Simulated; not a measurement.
## 1T-PdS2 monolayer in a perpendicular field

Wanted: the out-of-plane response of the 1T-PdS2 monolayer. A positive field points along +c.

Method: plane-wave DFT, PBE-D3(BJ), built-in PAW.

Most raw output is cut from this account.

### Step 1. Starting point

The cell holds 3 atoms: 2 S and 1 Pd. Its edges and angles: a = 3.550 Å, b = 3.550 Å, c = 35.378 Å, α = 90.0°, β = 90.0°, γ = 120.0°. Vacuum lies along c.

### Step 2. Relaxation

The starting cell is a guess, so the in-plane lattice and the atoms are relaxed first, with the slab cut off from its images along the normal.

input.yaml

```yaml
crystal:
  lattice:
    - [3.55, 0.0, 0.0]
    - [-1.775, 3.0743901834, 0.0]
    - [0.0, 0.0, 35.378263221]
  atoms:
    - { symbol: S, position: [0.6666666667, 0.3333333333, 0.4692146671] }
    - { symbol: Pd, position: [0.0, 0.0, 0.5] }
    - { symbol: S, position: [0.3333333333, 0.6666666667, 0.5307853329] }
  periodic: [true, true, false]
kpoints:
  mp_grid: { grid: [12, 12, 1] }
hamiltonian:
  xc: pbe
  dispersion: d3bj
scf:
  occupations: { method: fermi_dirac, width: 0.05 }
  convergence: { dr2_threshold: 1.0e-09 }
relax:
  f_tol: 0.004
  max_steps: 90
  cell: {}
output:
  write_potential: true
  write_density: true
  volumetric_format: npy
```

The run is started by

```console
$ dft run input.yaml --threads 2 --pin off --max-ram 3072MiB --backend cpu --events-out ev --progress --plain --runs-dir out
```

The job ended after 34 s (2 threads of Intel Xeon at 2.70GHz, shared host; peak memory 0.62 GiB).

Step by step:

```tsv
step	energy less that of the first step (eV)	largest force component (eV/Å)	volume (Å³)
1	0.0000	1.7217	386.12
2	-0.2514	0.0367	379.73
3	-0.2519	0.0034	378.38
4	-0.2519	0.0031	377.89
5*	-0.2517	0.0030	377.89
```

Relaxation steps marked * repeat the geometry before them on a plane-wave basis chosen anew for their cell, so energy and pressure can jump there.

The run keeps the 12 symmetry operations that it works with, so distortions that break them were not tested.

```tsv
cell as run	before	after	change
a (Å)	3.550	3.512	-1.1 %
b (Å)	3.550	3.512	-1.1 %
```

The atoms that moved most (Å, along periodic axes as changes of fractional coordinates times the final cell, across vacuum about the mean position):

```tsv
atom	dx	dy	dz	length
S1	0.000	0.000	-0.169	0.169
S3	0.000	0.000	0.169	0.169
```

Final coordinates:

```cif
data_structure
_symmetry_space_group_name_H-M 'P 1'
_symmetry_Int_Tables_number 1
_cell_length_a 3.5120
_cell_length_b 3.5120
_cell_length_c 35.3783
_cell_angle_alpha 90.000
_cell_angle_beta 90.000
_cell_angle_gamma 120.000
_cell_volume 377.89
loop_
_atom_site_label
_atom_site_type_symbol
_atom_site_fract_x
_atom_site_fract_y
_atom_site_fract_z
_atom_site_occupancy
S1 S 0.66667 0.33333 0.46445 1
Pd2 Pd 0.00000 0.00000 0.50000 1
S3 S 0.33333 0.66667 0.53555 1
```

The lattice constant a goes from 3.550 to 3.512 Å.

### Step 3. Atoms held, field 0, start network

A sawtooth potential applies the field, turning back in the middle of the vacuum. With the dipole correction the typed value is the field outside the slab. The induced dipole is small, so the SCF threshold is tight.

The cell differs from the one that the last finished run ended in (c 35.378 → 20.516 Å).

input.yaml

```yaml
crystal:
  lattice:
    - [3.511953624, 0.0, 0.0]
    - [-1.755976812, 3.0414410553, 0.0]
    - [0.0, 0.0, 20.5157436761]
  atoms:
    - { symbol: S, position: [0.6666666667, 0.3333333333, 0.4386874852] }
    - { symbol: Pd, position: [0.0, 0.0, 0.5] }
    - { symbol: S, position: [0.3333333333, 0.6666666667, 0.5613125148] }
kpoints:
  mp_grid: { grid: [18, 18, 1] }
  band_path:
    path: [[0, 0, 0], [0.5, 0, 0], [0.33333333, 0.33333333, 0], [0, 0, 0]]
    npoints: 16
hamiltonian:
  xc: pbe
  dispersion: d3bj
scf:
  occupations: { method: fermi_dirac, width: 0.02585 }
  convergence: { dr2_threshold: 1.0e-10 }
efield:
  axis: 3
  dipole_correction: true
  ramp_position: 0.97
  ramp_width: 0.06
  amplitude: 0
output:
  dos: { projected: true, e_range: [-6, 5] }
  write_potential: true
  write_density: true
  volumetric_format: npy
  elf: true
```

Wall time 15 s (2 threads); peak memory 0.51 GiB; 29 s of CPU time.

This step gave:

| Property | Result |
| --- | --- |
| gap on the k-mesh | 1.221 eV |
| dipole along the normal | 8.95e-7 e·Å |
| gap along the path | 1.227 eV |
| smallest direct gap along the path | 1.454 eV |
| ionisation energy, upper face | 6.289 eV |
| electron affinity, upper face | 5.062 eV |
| gap, the smaller of path and mesh | 1.221 eV |

Running mean over a fixed 2.7 Å (it still follows the layers) of the planar mean; the ramp of the sawtooth is left out. The electron's electrostatic potential energy less the Fermi level by z:

```tsv
z (Å)	electron's electrostatic potential energy less the Fermi level (eV)
3.0	5.67
3.5	5.67
4.0	5.67
4.5	5.67
5.0	5.67
5.5	5.66
6.0	5.64
6.5	5.52
7.0	4.98
7.5	3.31
8.0	1.08
8.5	-1.41
9.0	-4.36
9.5	-6.89
10.0	-8.10
10.5	-8.11
11.0	-6.95
11.5	-4.45
12.0	-1.50
12.5	1.01
13.0	3.25
13.5	4.94
14.0	5.51
14.5	5.63
15.0	5.66
15.5	5.67
16.0	5.67
16.5	5.67
17.0	5.67
17.5	5.67
```

The density of states has structure finer than the step of the table below, so its rows give means over 0.25 eV, whole bins alone (the curve runs from -6 to 2.6 eV). Peaks (eV: height): -5.810: 22.6, -5.500: 18.8, -4.260: 7.10, -2.800: 7.68, -2.000: 6.65, 0.840: 6.69, 1.330: 7.63.

Table of density of states by energy, zero at the Fermi level of the run, which the smearing sets inside the gap; means over each step:

```tsv
energy (eV)	density of states (states/eV a cell)
-5.75	6.87
-5.50	7.89
-5.25	0.972
-5.00	2.27
-4.75	3.17
-4.50	3.53
-4.25	5.45
-4.00	2.76
-3.75	3.41
-3.50	0.870
-3.25	1.02
-3.00	2.53
-2.75	5.37
-2.50	2.63
-2.25	1.39
-2.00	4.12
-1.75	3.07
-1.50	2.98
-1.25	2.89
-1.00	3.33
-0.75	3.08
-0.50	0.170
-0.25	0
0.00	0
0.25	0
0.50	0.0383
0.75	3.57
1.00	2.52
1.25	4.24
1.50	4.00
1.75	1.52
2.00	0.153
2.25	0
```

Projected DOS per atom over height of the atomic layer and energy from the Fermi level. Layers: S Pd S from below.

Ten even steps from '_' (0.00 states/eV) to '@' (3.26 states/eV), each cell a mean:
```
______
______
::..::
==--==
--::--
______
______
______
--__--
--..--
--::--
==--==
......
--**--
__==__
__..__
..##..
--%%--
::++::
..::..
::@@::
--##--
```
Columns: height of the atomic layer (Å) from 9 to 11.5; rows upwards: energy from the Fermi level (eV) from -5.96 to 2.59.

Electronic bands along the path, in eV, zero at the Fermi level of the run, which the smearing sets inside the gap:

```tsv
point	band 12	band 13	band 14	band 15	band 16	band 17	band 18	band 19
Γ	-1.64	-1.27	-0.62	-0.62	1.96	1.96	4.97	5.25
halfway	-2.53	-1.31	-0.99	-0.93	0.61	1.61	5.89	6.17
M	-3.08	-2.34	-2.31	-1.99	1.49	1.73	5.60	6.35
halfway	-3.04	-2.98	-1.84	-1.64	1.06	1.35	6.41	7.36
K	-3.24	-2.79	-1.69	-1.69	0.92	0.92	7.08	8.32
halfway	-2.67	-1.51	-1.41	-0.74	0.94	1.03	6.33	6.37
Γ	-1.64	-1.27	-0.62	-0.62	1.96	1.96	4.97	5.25
```

Electrostatic potential energy in the ca plane at fractional y = 0.000, with atoms of Pd within 0.2 Å of it. With pseudopotentials it is smooth inside the atoms' cores, unlike the true potential.

Ten even steps from '0' (-35 eV) to '9' (4 eV), each cell a mean:
```
99999999999999999999860000389999999999999999
99999999999999999999984102689999999999999999
99999999999999999999888777888999999999999999
99999999999999999998788888878899999999999999
99999999999999999998778998878899999999999999
99999999999999999998888888888999999999999999
99999999999999999999886435789999999999999999
99999999999999999999871000589999999999999999
99999999999999999999850000289999999999999999
```
Columns run along c (16.0 Å, from fractional 0.08 to 0.86 of the cell; values clipped at the 3rd and 97th percentile), rows up along a (3.5 Å). Atoms in or near the plane, at fractional coordinates: Pd at (0.50, 0.00).

Valence density in the ca plane at fractional y = 0.000, with atoms of Pd within 0.2 Å of it. It is the smooth field of the valence electrons, not physical close to the nuclei.

Values in units of 1e0 e/Å³, 5 rows by 16 columns, each cell a mean:
```
0.0 0.0 0.0 0.0 0.0 0.0 0.0 0.3 6.0 2.8 0.1 0.0 0.0 0.0 0.0 0.0
0.0 0.0 0.0 0.0 0.0 0.0 0.1 0.3 0.5 0.4 0.2 0.0 0.0 0.0 0.0 0.0
0.0 0.0 0.0 0.0 0.0 0.0 0.1 0.4 0.2 0.3 0.3 0.0 0.0 0.0 0.0 0.0
0.0 0.0 0.0 0.0 0.0 0.0 0.1 0.3 1.1 0.6 0.2 0.0 0.0 0.0 0.0 0.0
0.0 0.0 0.0 0.0 0.0 0.0 0.0 0.3 8.2 3.9 0.1 0.0 0.0 0.0 0.0 0.0
```
Columns run along c (16.0 Å, from fractional 0.08 to 0.86 of the cell), rows up along a (3.5 Å). Atoms in or near the plane, at fractional coordinates: Pd at (0.50, 0.00).

ELF in the ca plane at fractional y = 0.000, with atoms of Pd within 0.2 Å of it. It is the smooth field of the valence electrons, not physical close to the nuclei.

Values, 5 rows by 16 columns, each cell a mean:
```
0.00 0.00 0.00 0.00 0.00 0.01 0.05 0.21 0.45 0.37 0.14 0.02 0.00 0.00 0.00 0.00
0.00 0.00 0.00 0.00 0.00 0.06 0.37 0.54 0.27 0.37 0.53 0.22 0.02 0.00 0.00 0.00
0.00 0.00 0.00 0.00 0.01 0.12 0.57 0.69 0.28 0.48 0.71 0.38 0.04 0.00 0.00 0.00
0.00 0.00 0.00 0.00 0.00 0.03 0.25 0.42 0.30 0.33 0.40 0.14 0.01 0.00 0.00 0.00
0.00 0.00 0.00 0.00 0.00 0.00 0.03 0.20 0.45 0.42 0.10 0.01 0.00 0.00 0.00 0.00
```
Columns run along c (16.0 Å, from fractional 0.08 to 0.86 of the cell), rows up along a (3.5 Å). Atoms in or near the plane, at fractional coordinates: Pd at (0.50, 0.00).

The gap is 1.22 eV, with the valence edge 6.29 eV and the conduction edge 5.06 eV under the upper vacuum level.

### Step 4. Atoms held, field 0.1 V/Å

input.yaml, as its differences from that of step 3:

```diff
@@ -23,7 +23,6 @@
   dipole_correction: true
-  ramp_position: 0.97
-  ramp_width: 0.06
-  amplitude: 0
+  ramp_position: 0.9391
+  ramp_width: 0.1219
+  amplitude: 0.1
 output:
-  dos: { projected: true, e_range: [-6, 5] }
   write_potential: true
@@ -31,2 +30 @@
   volumetric_format: npy
-  elf: true
```

The job ended after 14 s (2 threads; peak memory 0.5 GiB; 27 s of CPU time).

The dipole is 0.0269 e·Å, and the gap 1.221 eV.

### Step 5. Single point, field -0.1 V/Å

input.yaml, as its differences from that of step 4:

```diff
@@ -25,3 +25,3 @@
   ramp_width: 0.1219
-  amplitude: 0.1
+  amplitude: -0.1
 output:
```

It took 18 s on 2 threads; peak memory 0.5 GiB.

The dipole is -0.0269 e·Å, and the gap 1.221 eV.

### Step 6. Response, atoms held

This step: plane-wave DFT, PBE-D3(BJ), built-in PAW; response to a field along the normal, atoms held.

The dipoles give the slope, and the difference of two potentials shows where the field is screened.

Numbers from this step:

* equivalent conductor thickness p/(ε₀AE): 4.549 Å
* distance between the outer atoms: 2.516 Å

Table of dipole of the cell by applied field:

```tsv
applied field (V/Å)	dipole of the cell (e·Å)
-0.1000	-0.0269
0.0000	8.9e-7
0.1000	0.0269
```

Local field over the applied field, running mean. From the potentials at -0.1 and 0.1 V/Å; running mean over 2.5 Å. Table of local field over applied field by z:

```tsv
z (Å)	local field over applied field
4.13	1.000
4.42	0.999
4.84	0.998
5.13	0.995
5.41	0.992
5.84	0.979
6.13	0.963
6.41	0.936
6.84	0.865
7.12	0.794
7.41	0.707
7.84	0.560
8.12	0.457
8.41	0.355
8.83	0.215
9.12	0.139
9.40	0.0825
9.83	0.0324
10.12	0.0186
10.40	0.0186
10.69	0.0324
11.11	0.0825
11.40	0.139
11.68	0.215
12.11	0.355
12.39	0.457
12.68	0.560
13.11	0.707
13.39	0.794
13.68	0.865
14.10	0.936
14.39	0.963
14.67	0.979
15.10	0.992
15.39	0.995
15.67	0.998
16.10	0.999
16.38	1.000
```

Electrons, planar mean, per unit field. The induced electron density by z:

```tsv
z (Å)	induced electron density (e/Å³ per V/Å)
4.13	1.9e-6
4.42	3.8e-6
4.84	1.0e-5
5.13	2.0e-5
5.41	3.7e-5
5.84	9.5e-5
6.13	1.7e-4
6.41	3.1e-4
6.84	7.1e-4
7.12	0.00120
7.41	0.00192
7.84	0.00321
8.12	0.00349
8.41	0.00271
8.83	0.00125
9.12	0.00112
9.40	6.9e-4
9.83	-1.5e-4
10.12	1.4e-4
10.40	-1.4e-4
10.69	1.5e-4
11.11	-6.9e-4
11.40	-0.00112
11.68	-0.00125
12.11	-0.00271
12.39	-0.00349
12.68	-0.00321
13.11	-0.00192
13.39	-0.00120
13.68	-7.1e-4
14.10	-3.1e-4
14.39	-1.7e-4
14.67	-9.5e-5
15.10	-3.7e-5
15.39	-2.0e-5
15.67	-1.0e-5
16.10	-3.8e-6
16.38	-1.9e-6
```

The smaller of the gaps on the path and on the k-mesh, counted as 0 under 0.03 eV. The gap stays at 1.22 eV for applied field from -0.1 to 0.1 V/Å.

By hand: between -0.1 and 0.1 V/Å the dipole changes by 0.05370 e·Å, a slope of 0.2685 e·Å²/V. A perfect conductor of thickness t has p = ε₀AEt, so t = 180.95 × 0.2685 / 10.681 = 4.55 Å (e/ε₀ = 180.95 V·Å, A in Å²).

The induced dipole is that of a conductor 4.55 Å thick.

### Step 7. Summary of results

```json
{
  "gap without field": "1.22 eV",
  "ionisation energy, upper face": "6.29 eV",
  "electron affinity, upper face": "5.06 eV",
  "equivalent conductor thickness, atoms held": "4.55 Å"
}
```

What this shows: The induced dipole equals that of a perfect conductor 4.55 Å thick, while the outer atoms lie 2.52 Å apart; an out-of-plane ε follows only once a thickness t is chosen, by 1 − 1/ε = 4.55 Å / t. The gap stays within 0.01 eV of 1.22 eV over the fields run, up to 0.1 V/Å in size. Semilocal functionals give gaps that are too small, and excitons are not included. Spin-orbit coupling is left out, which matters for the bands of elements this heavy.

[Logs are printed without paths, hosts, clocks, repeated set-up lines and the standing remarks that a program may print on its own settings, such as how far it seeks lower states.]

[Hosts, paths, dates, database ids (printed as entryN), source tags and the programs' standing remarks are cut or masked in the printed files.]

[Maps of the electrostatic potential energy from the program leave out the sawtooth potential of an applied field or a dipole correction, so their vacuum need not be flat; planar profiles and work functions include it.]

[The density of states shown here was stored with 400 of the rows of the run's finer table, so its peaks can read low, often by over a quarter, or be missed, and its means over a window can be off by a tenth or more.]
